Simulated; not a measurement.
**Simulated STM of Ir(100)-p(2x2)-Sn surface alloy**

Wanted: filled- and empty-state images of Ir(100)-p(2x2)-Sn surface alloy.

Program: an electronic-structure code. Level of theory: plane-wave DFT, PBEsol, built-in PAW, in the first sound run; inputs show where later runs differ. Results are calculated unless marked as measured.

Most raw output is cut from this account.

## Step 1: The starting structure

The cell holds 16 atoms: 15 Ir and 1 Sn. Cell: a = 5.431 Å, b = 5.431 Å, c = 23.060 Å, α = 90.0°, β = 90.0°, γ = 90.0°. Vacuum lies along c.

## Step 2: Relaxation

The structure is relaxed first, because levels and dipoles at a surface follow the positions of the outer atoms.

File input.yaml:

```yaml
crystal:
  lattice:
    - [5.4305800795, 0.0, 0.0]
    - [0.0, 5.4305800795, 0.0]
    - [0.0, 0.0, 23.06]
  atoms:
    - { symbol: Ir, position: [0.25, 0.25, 0.3686036427] }
    - { symbol: Ir, position: [0.25, 0.75, 0.3686036427] }
    - { symbol: Ir, position: [0.75, 0.25, 0.3686036427] }
    - { symbol: Ir, position: [0.75, 0.75, 0.3686036427] }
    - { symbol: Ir, position: [0.0, 0.0, 0.4518647008] }
    - { symbol: Ir, position: [0.0, 0.5, 0.4518647008] }
    - { symbol: Ir, position: [0.5, 0.0, 0.4518647008] }
    - { symbol: Ir, position: [0.5, 0.5, 0.4518647008] }
    - { symbol: Ir, position: [0.25, 0.25, 0.5351257589] }
    - { symbol: Ir, position: [0.25, 0.75, 0.5351257589] }
    - { symbol: Ir, position: [0.75, 0.25, 0.5351257589] }
    - { symbol: Ir, position: [0.75, 0.75, 0.5351257589] }
    - { symbol: Ir, position: [0.0, 0.0, 0.618386817] }
    - { symbol: Ir, position: [0.0, 0.5, 0.618386817] }
    - { symbol: Ir, position: [0.5, 0.0, 0.618386817] }
    - { symbol: Sn, position: [0.5, 0.5, 0.6313963573] }
kpoints:
  mp_grid: { grid: [5, 5, 1] }
hamiltonian:
  xc: pbesol
scf:
  occupations: { method: fermi_dirac, width: 0.1 }
  convergence: { dr2_threshold: 1.0e-08 }
efield:
  axis: 3
  dipole_correction: true
  ramp_position: 0.97
  ramp_width: 0.06
relax:
  f_tol: 0.015
  max_steps: 90
  constraints: [{ sites: [0, 1, 2, 3, 4, 5, 6, 7] }]
output:
  write_potential: true
  write_density: true
  volumetric_format: npy
```

On the command line:

```console
dft run input.yaml --threads 4 --pin off --max-ram 6144MiB --backend cpu --events-out ev --progress --plain --runs-dir out
```

Elapsed: 93 s, on 4 threads of Arm Neoverse V2, shared host; peak memory 2.4 GiB; 6.1 min of CPU time.

Relaxation path:

```csv
step,energy less that of the first step (eV),largest force component (eV/Å)
1,0.0000,0.9602
2,-0.1036,0.8846
3,-0.1912,0.0874
4,-0.1925,0.0429
5,-0.1928,0.0021
```

The run keeps the 8 symmetry operations that it works with, so distortions that break them were not tested.

The atoms that moved most (Å):

```csv
atom,dx,dy,dz,length
Sn16,0.000,0.000,0.163,0.163
Ir13,0.000,0.000,-0.116,0.116
Ir14,0.000,0.000,-0.092,0.092
Ir15,0.000,0.000,-0.092,0.092
Ir9,0.000,0.000,-0.018,0.018
Ir10,0.000,0.000,-0.018,0.018
Ir11,0.000,0.000,-0.018,0.018
Ir12,0.000,0.000,-0.018,0.018
```

This step gave:

- energy at zero smearing: -182924.8565 eV
- work function, upper face: 5.030 eV
- work function, lower face: 5.648 eV
- dipole along the normal: 0.1008 e·Å
- step between the vacuum levels: -0.6186 eV

The relaxation took 5 steps and lowered the energy by 0.19 eV; the largest force on the free atoms ends at 0.0021 eV/Å.

The work function of the upper face is 5.03 eV.

## Step 3: Images and spectra

This step: plane-wave DFT, PBEsol, built-in PAW; Tersoff-Hamann images.

In the Tersoff-Hamann model the current follows the density of the states between the Fermi level and the bias, at the tip's place. That density is a faint tail, so the mesh is dense, empty bands are added and converged tightly, and narrow windows give the spectrum.

File input.yaml:

```yaml
crystal:
  lattice:
    - [5.4305800795, 0.0, 0.0]
    - [0.0, 5.4305800795, 0.0]
    - [0.0, 0.0, 23.06]
  atoms:
    - { symbol: Ir, position: [0.25, 0.25, 0.3686036427] }
    - { symbol: Ir, position: [0.25, 0.75, 0.3686036427] }
    - { symbol: Ir, position: [0.75, 0.25, 0.3686036427] }
    - { symbol: Ir, position: [0.75, 0.75, 0.3686036427] }
    - { symbol: Ir, position: [0.0, 0.0, 0.4518647008] }
    - { symbol: Ir, position: [0.0, 0.5, 0.4518647008] }
    - { symbol: Ir, position: [0.5, 0.0, 0.4518647008] }
    - { symbol: Ir, position: [0.5, 0.5, 0.4518647008] }
    - { symbol: Ir, position: [0.2500406877, 0.2500406877, 0.5343547319] }
    - { symbol: Ir, position: [0.2500406877, 0.7499593123, 0.5343547319] }
    - { symbol: Ir, position: [0.7499593123, 0.2500406877, 0.5343547319] }
    - { symbol: Ir, position: [0.7499593123, 0.7499593123, 0.5343547319] }
    - { symbol: Ir, position: [0.0, 0.0, 0.6133762907] }
    - { symbol: Ir, position: [0.0, 0.5, 0.6143831344] }
    - { symbol: Ir, position: [0.5, 0.0, 0.6143831344] }
    - { symbol: Sn, position: [0.5, 0.5, 0.638478222] }
kpoints:
  mp_grid: { grid: [12, 12, 1] }
hamiltonian:
  xc: pbesol
scf:
  occupations: { method: fermi_dirac, width: 0.05 }
  convergence: { dr2_threshold: 1.0e-09 }
  n_extra_bands: 31
efield:
  axis: 3
  dipole_correction: true
  ramp_position: 0.97
  ramp_width: 0.06
output:
  band_densities:
    - { e_range: [-0.1, 0] }
    - { e_range: [-0.5, 0] }
    - { e_range: [-1.0, 0] }
    - { e_range: [0, 0.1] }
    - { e_range: [0, 0.5] }
    - { e_range: [0, 1.0] }
    - { e_range: [-2.0, -1.8] }
    - { e_range: [-1.8, -1.6] }
    - { e_range: [-1.6, -1.4] }
    - { e_range: [-1.4, -1.2] }
    - { e_range: [-1.2, -1.0] }
    - { e_range: [-1.0, -0.8] }
    - { e_range: [-0.8, -0.6] }
    - { e_range: [-0.6, -0.4] }
    - { e_range: [-0.4, -0.2] }
    - { e_range: [-0.2, 0.0] }
    - { e_range: [0.0, 0.2] }
    - { e_range: [0.2, 0.4] }
    - { e_range: [0.4, 0.6] }
    - { e_range: [0.6, 0.8] }
    - { e_range: [0.8, 1.0] }
    - { e_range: [1.0, 1.2] }
    - { e_range: [1.2, 1.4] }
    - { e_range: [1.4, 1.6] }
    - { e_range: [1.6, 1.8] }
    - { e_range: [1.8, 2.0] }
  band_residual_tolerance: 0.0001
  dos: { projected: true, e_range: [-5, 4] }
  write_potential: true
  write_density: true
  volumetric_format: npy
```

Run time: 3.2 min. Hardware: 4 threads; peak memory 4.4 GiB; 12 min of CPU time.

This step gave:

* energy at zero smearing: -182924.7772 eV
* work function, upper face: 5.041 eV
* work function, lower face: 5.642 eV
* dipole along the normal: 0.09806 e·Å
* decay constant at -0.1 V: 1.214 Å⁻¹
* decay constant at -0.5 V: 1.267 Å⁻¹
* decay constant at -1 V: 1.283 Å⁻¹
* decay constant at +0.1 V: 1.284 Å⁻¹
* decay constant at +0.5 V: 1.249 Å⁻¹
* decay constant at +1 V: 1.219 Å⁻¹
* step between the vacuum levels: -0.6017 eV

Tip height over the top atom over a1 and a2. Constant current at the density 1.437e-04 e/Å^3, sample bias +1 V.

Ten even steps from '0' (2.78 Å) to '9' (3.26 Å):
```
11000123555553210001
00000123455543210000
00000023455543200000
00000123455543210000
11101134566654311011
22222345677765432222
43333456788876543333
55444567899987654445
55555678999998765555
65555678999998765555
55555678999998765555
55444567899987654445
43333456788876543333
22222345677765432222
11101134566654311011
00000123455543210000
00000023455543200000
00000123455543210000
11000123555553210001
11000124556554210001
```
Columns: a1 from 0 to 0.95; rows upwards: a2 from 0 to 0.95.

Tip height over the top atom over a1 and a2. Constant current at the density 1.100e-06 e/Å^3, sample bias +1 V.

Values in Å, 12 rows by 16 columns, each cell a mean:
```
4.83 4.83 4.85 4.88 4.93 4.96 5.00 5.02 5.03 5.02 4.99 4.96 4.91 4.88 4.85 4.83
4.86 4.86 4.88 4.90 4.94 4.98 5.01 5.03 5.04 5.03 5.01 4.97 4.93 4.90 4.87 4.86
4.90 4.91 4.92 4.94 4.97 5.01 5.04 5.05 5.06 5.05 5.03 5.00 4.96 4.94 4.92 4.90
4.96 4.96 4.97 4.99 5.02 5.05 5.07 5.09 5.10 5.09 5.07 5.04 5.01 4.99 4.97 4.96
5.00 5.01 5.01 5.03 5.05 5.08 5.10 5.12 5.12 5.11 5.10 5.07 5.05 5.03 5.01 5.01
5.02 5.03 5.03 5.05 5.07 5.09 5.12 5.13 5.14 5.13 5.11 5.09 5.06 5.05 5.03 5.03
5.01 5.02 5.02 5.04 5.06 5.09 5.11 5.12 5.13 5.12 5.11 5.08 5.06 5.04 5.02 5.02
4.98 4.98 4.99 5.01 5.03 5.06 5.08 5.10 5.11 5.10 5.08 5.06 5.03 5.00 4.99 4.98
4.93 4.93 4.94 4.96 4.99 5.02 5.05 5.07 5.08 5.07 5.05 5.02 4.98 4.96 4.94 4.93
4.87 4.88 4.89 4.91 4.95 4.99 5.02 5.04 5.05 5.04 5.01 4.98 4.94 4.91 4.89 4.87
4.84 4.84 4.86 4.89 4.93 4.97 5.00 5.02 5.03 5.02 5.00 4.96 4.92 4.88 4.86 4.84
4.82 4.83 4.85 4.88 4.92 4.96 4.99 5.02 5.03 5.01 4.99 4.96 4.91 4.87 4.84 4.83
```
Columns: a1 from 0 to 0.95; rows upwards: a2 from 0 to 0.95.

Tip height over the top atom over a1 and a2. Constant current at the density 1.184e-05 e/Å^3, sample bias -0.1 V.

Values in Å, 12 rows by 16 columns, each cell a mean:
```
3.02 3.01 2.99 2.96 2.94 2.94 2.95 2.96 2.96 2.96 2.94 2.94 2.95 2.97 3.00 3.02
2.99 2.98 2.96 2.94 2.93 2.94 2.96 2.98 2.98 2.97 2.95 2.93 2.93 2.94 2.96 2.98
2.96 2.95 2.93 2.92 2.93 2.95 2.99 3.02 3.03 3.01 2.98 2.95 2.92 2.92 2.94 2.95
2.94 2.94 2.93 2.94 2.97 3.01 3.06 3.09 3.10 3.08 3.05 3.00 2.96 2.94 2.94 2.94
2.95 2.95 2.96 2.98 3.02 3.07 3.11 3.15 3.16 3.14 3.11 3.06 3.01 2.97 2.96 2.95
2.96 2.96 2.98 3.00 3.05 3.10 3.14 3.17 3.19 3.17 3.14 3.09 3.03 3.00 2.97 2.96
2.95 2.96 2.97 2.99 3.04 3.08 3.13 3.16 3.17 3.16 3.12 3.08 3.02 2.99 2.96 2.95
2.94 2.94 2.94 2.95 2.99 3.04 3.08 3.11 3.12 3.11 3.07 3.03 2.98 2.95 2.94 2.94
2.95 2.94 2.93 2.92 2.94 2.98 3.02 3.05 3.06 3.04 3.01 2.97 2.93 2.92 2.93 2.94
2.98 2.97 2.95 2.93 2.92 2.94 2.97 2.99 3.00 2.99 2.96 2.93 2.92 2.93 2.95 2.97
3.01 3.00 2.98 2.95 2.94 2.94 2.95 2.96 2.97 2.96 2.95 2.93 2.94 2.96 2.98 3.01
3.03 3.02 3.00 2.97 2.95 2.94 2.95 2.95 2.96 2.95 2.94 2.94 2.95 2.98 3.00 3.03
```
Columns: a1 from 0 to 0.95; rows upwards: a2 from 0 to 0.95.

Tip height over the top atom over a1 and a2. Constant current at the density 4.419e-07 e/Å^3, sample bias -0.5 V.

Values in Å, 12 rows by 16 columns, each cell a mean:
```
5.05 5.05 5.04 5.04 5.03 5.02 5.02 5.02 5.02 5.02 5.02 5.02 5.03 5.04 5.04 5.05
5.04 5.04 5.03 5.02 5.01 5.01 5.00 5.00 5.00 5.00 5.00 5.01 5.01 5.02 5.03 5.04
5.03 5.03 5.02 5.01 4.99 4.98 4.98 4.97 4.97 4.97 4.98 4.98 5.00 5.01 5.02 5.03
5.03 5.02 5.01 4.99 4.97 4.96 4.95 4.95 4.94 4.95 4.95 4.96 4.98 5.00 5.01 5.02
5.02 5.02 5.01 4.99 4.97 4.95 4.94 4.93 4.92 4.93 4.94 4.95 4.97 4.99 5.01 5.02
5.02 5.02 5.01 4.99 4.96 4.94 4.93 4.92 4.92 4.92 4.93 4.95 4.97 4.99 5.01 5.02
5.02 5.02 5.01 4.99 4.96 4.95 4.93 4.92 4.92 4.92 4.93 4.95 4.97 4.99 5.01 5.02
5.03 5.02 5.01 4.99 4.97 4.96 4.94 4.94 4.94 4.94 4.95 4.96 4.98 4.99 5.01 5.02
5.03 5.03 5.01 5.00 4.98 4.97 4.96 4.96 4.96 4.96 4.97 4.97 4.99 5.00 5.02 5.03
5.04 5.04 5.03 5.02 5.00 5.00 4.99 4.99 4.99 4.99 4.99 5.00 5.01 5.02 5.03 5.04
5.05 5.05 5.04 5.03 5.02 5.02 5.01 5.01 5.01 5.01 5.01 5.02 5.02 5.03 5.04 5.05
5.05 5.05 5.05 5.04 5.03 5.03 5.02 5.02 5.02 5.02 5.02 5.03 5.03 5.04 5.05 5.05
```
Columns: a1 from 0 to 0.95; rows upwards: a2 from 0 to 0.95.

Density over a1 and a2. Constant height 5 Å over the top atom, sample bias +0.5 V.

Values in units of 1e-7 e/Å³, 12 rows by 16 columns, each cell a mean:
```
2.9 3.0 3.1 3.4 3.9 4.3 4.7 5.0 5.1 5.0 4.6 4.2 3.7 3.4 3.1 2.9
3.2 3.2 3.4 3.6 4.0 4.4 4.8 5.1 5.2 5.0 4.7 4.3 3.9 3.6 3.3 3.2
3.6 3.7 3.8 4.0 4.3 4.7 5.0 5.3 5.4 5.2 5.0 4.6 4.2 3.9 3.7 3.6
4.3 4.3 4.4 4.5 4.8 5.1 5.4 5.7 5.7 5.6 5.4 5.1 4.7 4.5 4.4 4.3
4.8 4.8 4.9 5.0 5.2 5.5 5.8 6.0 6.1 6.0 5.7 5.5 5.1 5.0 4.9 4.8
5.1 5.1 5.1 5.2 5.5 5.7 6.0 6.2 6.2 6.1 5.9 5.7 5.4 5.2 5.1 5.1
4.9 5.0 5.0 5.1 5.4 5.6 5.9 6.1 6.2 6.1 5.8 5.6 5.3 5.1 5.0 5.0
4.5 4.5 4.6 4.7 5.0 5.3 5.6 5.8 5.9 5.8 5.5 5.2 4.9 4.7 4.6 4.5
3.9 3.9 4.0 4.2 4.5 4.9 5.2 5.4 5.5 5.4 5.1 4.8 4.4 4.2 4.0 3.9
3.3 3.4 3.5 3.7 4.1 4.5 4.9 5.1 5.2 5.1 4.8 4.4 4.0 3.7 3.5 3.3
3.0 3.0 3.2 3.5 3.9 4.3 4.7 5.0 5.1 5.0 4.7 4.3 3.8 3.4 3.2 3.0
2.8 2.9 3.1 3.4 3.8 4.3 4.7 5.0 5.1 4.9 4.6 4.2 3.7 3.3 3.0 2.9
```
Columns: a1 from 0 to 0.95; rows upwards: a2 from 0 to 0.95.

Local density of states 4 A over the top atom against energy, zero at the Fermi level; values in e/(Å³ eV):

```
energy (eV)  mean over the cell  over Sn (atom 16)  over Ir (atom 13)
      -1.90              2.2e-6             3.3e-6             1.9e-6
      -1.70              4.4e-6             6.4e-6             3.3e-6
      -1.50              1.1e-5             2.1e-5             6.1e-6
      -1.30              8.5e-6             1.3e-5             5.3e-6
      -1.10              1.9e-5             2.7e-5             1.0e-5
      -0.90              8.5e-6             1.2e-5             7.5e-6
      -0.70              1.3e-5             1.2e-5             1.6e-5
      -0.50              1.2e-5             9.0e-6             1.8e-5
      -0.30              1.2e-5             9.9e-6             1.2e-5
      -0.10              1.0e-5             1.1e-5             1.2e-5
      -0.05              1.1e-5             1.3e-5             1.1e-5
       0.05              9.5e-6             1.3e-5             5.7e-6
       0.10              9.8e-6             1.5e-5             5.2e-6
       0.30              1.2e-5             1.6e-5             8.0e-6
       0.50              1.7e-5             2.9e-5             8.3e-6
       0.70              1.4e-5             2.5e-5             9.6e-6
       0.90              1.0e-5             1.7e-5             8.1e-6
       1.10              1.8e-5             3.1e-5             1.5e-5
       1.30              2.4e-5             5.5e-5             1.4e-5
       1.50              4.1e-5             8.1e-5             1.8e-5
       1.70              3.0e-5             8.6e-5             7.2e-6
       1.90              4.9e-5             1.1e-4             2.2e-5
```

States from -0.1 to 0 eV. Planar mean of the window's density against height over the top atom:

```
height over the top atom (Å)  planar mean of the window's density (e/Å³)
                        1.50                                      4.3e-4
                        1.75                                      2.4e-4
                        2.00                                      1.3e-4
                        2.25                                      7.2e-5
                        2.50                                      3.9e-5
                        2.75                                      2.2e-5
                        3.00                                      1.2e-5
                        3.25                                      6.5e-6
                        3.50                                      3.5e-6
                        3.75                                      1.9e-6
                        4.00                                      1.1e-6
                        4.25                                      5.7e-7
                        4.50                                      3.1e-7
                        4.75                                      1.7e-7
                        5.00                                      9.2e-8
                        5.25                                      5.0e-8
                        5.50                                      2.7e-8
                        5.75                                      1.5e-8
                        6.00                                      8.1e-9
                        6.25                                      4.5e-9
                        6.50                                      2.4e-9
                        6.75                                      1.3e-9
```

Projected DOS per atom over height of the atomic layer and energy from the Fermi level. Layers: Ir4 Ir4 Ir4 Ir3 Sn from below.

Ten even steps from '_' (0.09 states/eV) to '@' (1.98 states/eV), each cell a mean:
```
________..
________::
__..____--
________--
........--
........--
------::..
******==..
**++++++..
**====**..
@@++==##::
%%==++##..
%%--++@@::
##====%%..
@@==--##::
%%----%%--
++----==..
##%%%%@@::
**####**::
==++**==::
++++++==..
++++++**::
```
Columns: height of the atomic layer (Å) from 8.5 to 14.7 (not evenly spaced); rows upwards: energy from the Fermi level (eV) from -4.97 to 3.92.

Band density in the ca plane at fractional y = 0.500, with atoms of Ir and Sn within 0.2 Å of it.

Values in units of 1e-2 Å⁻³, 8 rows by 16 columns, each cell a mean:
```
0.0 0.1 0.1 1.6 2.4 0.3 0.1 2.7 2.4 0.2 0.0 0.0 0.0 0.0 0.0 0.0
0.1 0.3 0.2 0.3 0.5 0.1 0.1 0.4 0.8 0.2 0.0 0.0 0.0 0.0 0.0 0.0
0.1 0.3 0.2 0.6 0.9 0.1 0.1 0.1 0.3 0.2 0.0 0.0 0.0 0.0 0.0 0.0
0.1 0.1 0.1 1.7 2.8 0.2 0.1 0.1 0.2 0.2 0.0 0.0 0.0 0.0 0.0 0.0
0.1 0.2 0.2 1.5 2.5 0.2 0.1 0.1 0.2 0.2 0.0 0.0 0.0 0.0 0.0 0.0
0.1 0.3 0.2 0.3 0.5 0.1 0.2 0.1 0.3 0.2 0.0 0.0 0.0 0.0 0.0 0.0
0.1 0.2 0.2 0.5 1.0 0.1 0.1 0.8 1.2 0.2 0.0 0.0 0.0 0.0 0.0 0.0
0.0 0.1 0.1 2.2 2.9 0.4 0.1 3.1 2.6 0.2 0.0 0.0 0.0 0.0 0.0 0.0
```
Columns run along c (16.0 Å, from fractional 0.28 to 0.97 of the cell), rows up along a (5.4 Å). Atoms in or near the plane, at fractional coordinates: Ir at (0.45, 0.00), Ir at (0.45, 0.50), Ir at (0.61, 0.00), Sn at (0.64, 0.50).

Band density in the ca plane at fractional y = 0.500, with atoms of Ir and Sn within 0.2 Å of it.

Ten steps, logarithmic in the rise over the least value, from '0' (0.00 Å⁻³) to '9' (0.25 Å⁻³), each cell a mean:
```
01222222589898521147999975321000000000000000
11233332357876422225788764310000000000000000
12344433235543223322456554210000000000000000
12344433224432123332234443210000000000000000
12344433246764323333233333210000000000000000
11233332468886422233222333321000000000000000
01222212588888521222213433321000000000000000
01223222478887521223213333321000000000000000
12334433357875322333223333311000000000000000
12344443234543223332234443210000000000000000
12344433224432123322345543210000000000000000
12334433346764323223577654310000000000000000
11223322478887522136898875321000000000000000
01122112699999630148999985321000000000000000
```
Columns run along c (16.0 Å, from fractional 0.28 to 0.97 of the cell), rows up along a (5.4 Å). Atoms in or near the plane, at fractional coordinates: Ir at (0.45, 0.00), Ir at (0.45, 0.50), Ir at (0.61, 0.00), Sn at (0.64, 0.50).

Band density in the ca plane at fractional y = 0.500, with atoms of Ir and Sn within 0.2 Å of it.

Values in Å⁻³, 8 rows by 16 columns, each cell a mean:
```
0.01 0.02 0.02 0.15 0.22 0.03 0.02 0.27 0.24 0.04 0.00 0.00 0.00 0.00 0.00 0.00
0.01 0.04 0.03 0.03 0.04 0.01 0.02 0.05 0.07 0.02 0.00 0.00 0.00 0.00 0.00 0.00
0.01 0.04 0.03 0.04 0.08 0.02 0.02 0.01 0.02 0.02 0.00 0.00 0.00 0.00 0.00 0.00
0.01 0.02 0.01 0.17 0.24 0.03 0.01 0.01 0.02 0.02 0.00 0.00 0.00 0.00 0.00 0.00
0.01 0.02 0.02 0.13 0.20 0.03 0.01 0.01 0.02 0.02 0.00 0.00 0.00 0.00 0.00 0.00
0.01 0.04 0.03 0.03 0.04 0.01 0.02 0.02 0.03 0.02 0.00 0.00 0.00 0.00 0.00 0.00
0.01 0.03 0.03 0.05 0.08 0.02 0.01 0.09 0.10 0.02 0.00 0.00 0.00 0.00 0.00 0.00
0.01 0.02 0.02 0.20 0.27 0.04 0.02 0.35 0.30 0.04 0.00 0.00 0.00 0.00 0.00 0.00
```
Columns run along c (16.0 Å, from fractional 0.28 to 0.97 of the cell), rows up along a (5.4 Å). Atoms in or near the plane, at fractional coordinates: Ir at (0.45, 0.00), Ir at (0.45, 0.50), Ir at (0.61, 0.00), Sn at (0.64, 0.50).

By hand: a state at energy E under a flat barrier decays with κ = 0.512 √(barrier in eV) Å⁻¹. For the window at +0.1 V the mean barrier is 5.04 − (+0.05) = 4.99 eV, so κ = 1.14 Å⁻¹ for states at the zone centre; the fit gives 1.28 Å⁻¹. It is larger, as for states with momentum along the surface, which decay faster.

Over the biases and setpoints the corrugation runs from 0.043 to 0.49 Å.

## Step 4: A changed input

A run with a changed input: it repeats the earlier run that gave the images with kpoints.mp_grid.grid from [12, 12, 1] to [3, 3, 1]; its output block differs too.

input.yaml, the sections that differ from step 3:

```yaml
kpoints:
  mp_grid: { grid: [3, 3, 1] }
output:
  band_densities: [{ e_range: [-0.5, 0] }, { e_range: [0, 0.5] }]
  write_potential: true
  write_density: true
  volumetric_format: npy
# crystal, hamiltonian, scf, efield: as in step 3
```

The job ended after 15 s (4 threads; peak memory 1.7 GiB).

```
                                    quantity  this run  earlier run  difference
              work function, upper face (eV)     5.031        5.041     -0.0100
              work function, lower face (eV)     5.651        5.642      0.0090
               dipole along the normal (e·Å)    0.1012      0.09806      0.0031
              decay constant at -0.5 V (Å⁻¹)     1.251        1.267      -0.016
corrugation at -0.5 V, setpoint from 3 Å (Å)    0.3778       0.1492        0.23
              decay constant at +0.5 V (Å⁻¹)     1.292        1.249       0.042
corrugation at +0.5 V, setpoint from 3 Å (Å)    0.4778       0.4902      -0.012
```

What moves beyond 0.01 in its unit (for the dipole 0.5 % and 5e-5 e·Å, for corrugations under 0.1 Å a tenth of their size): corrugation at -0.5 V, setpoint from 3 Å (+0.229 Å), dipole along the normal (+0.0031 e·Å), decay constant at +0.5 V (+0.0423 Å⁻¹), decay constant at -0.5 V (-0.0158 Å⁻¹) and corrugation at +0.5 V, setpoint from 3 Å (-0.0124 Å).

The change shows in the results, which are not taken further.

(Continued in part 2 of 2.)

[Logs are printed without paths, hosts, clocks, repeated set-up lines and the standing remarks that a program may print on its own settings, such as how far it seeks lower states.]

[Hosts, paths, dates, database ids (printed as entryN), source tags and the programs' standing remarks are cut or masked in the printed files.]
